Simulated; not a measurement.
## Simulated STM of Mg(0001)-(2x2)-Gd, hcp site

The cell holds 17 atoms: 16 Mg and 1 Gd. Cell: a = 6.420 Å, b = 6.420 Å, c = 27.714 Å, α = 90.0°, β = 90.0°, γ = 60.0°. Vacuum lies along c.

| Quantity | Value |
| --- | --- |
| method | plane-wave DFT, PBE-D3(BJ), built-in PAW; Tersoff-Hamann images (and 3 further levels or steps) |
| program | unnamed code |
| settings of one run | cutoff 420 eV, 12×12×1 k-mesh, Fermi-Dirac occupations, smearing width 0.05 eV, collinear spin, surface Mg(0001)-(2x2)-Gd, hcp site, biases (-0.05, -0.4, -1.2, 0.05, 0.4, 1.2) V, heights (3.5) Å, PAW set soft 2, starting moments on Gd, summing to 7 μB |
| cost | 6 runs, 86 min in all on 4 threads of Arm Neoverse V2, shared host (the runs of this entry) |
| notes | The run is spin-polarised, with a total moment of 7.63 μB a cell (absolute 7.86). The program’s warnings: published levels not confirmed and xc potential rough in thin density. Windows of 0.1 eV or less hold few states of the mesh, so their images are sensitive to sampling. The in-plane cell was held at the value typed in, not relaxed. Spin-orbit coupling is left out, which matters for the bands of elements this heavy. |
| work function | 2.50 eV |
| filled states, sample bias -0.05 V, setpoint the mean density at 3.5 Å | corrugation 1.7 Å, highest over Gd |
| filled states, sample bias -0.4 V, setpoint the mean density at 3.5 Å | corrugation 1.0 Å, highest over Gd |
| filled states, sample bias -1.2 V, setpoint the mean density at 3.5 Å | corrugation 1.2 Å, highest over Gd |
| empty states, sample bias +0.05 V, setpoint the mean density at 3.5 Å | corrugation 0.80 Å, highest over Gd |
| empty states, sample bias +0.4 V, setpoint the mean density at 3.5 Å | corrugation 0.98 Å, highest over Gd |
| empty states, sample bias +1.2 V, setpoint the mean density at 3.5 Å | corrugation 1.3 Å, highest over Gd |

The bright spots lie over Gd in the filled states and over Gd in the empty states, with corrugations from 0.80 to 1.7 Å. Between 3 and 5 Å the density falls as exp(−2κz) with κ from 0.67 to 0.84 Å⁻¹, so the current drops by a factor of 3.8 to 5.4 per ångström.

[Hosts, paths, dates, database ids (printed as entryN), source tags and the programs' standing remarks are cut or masked in the printed files.]
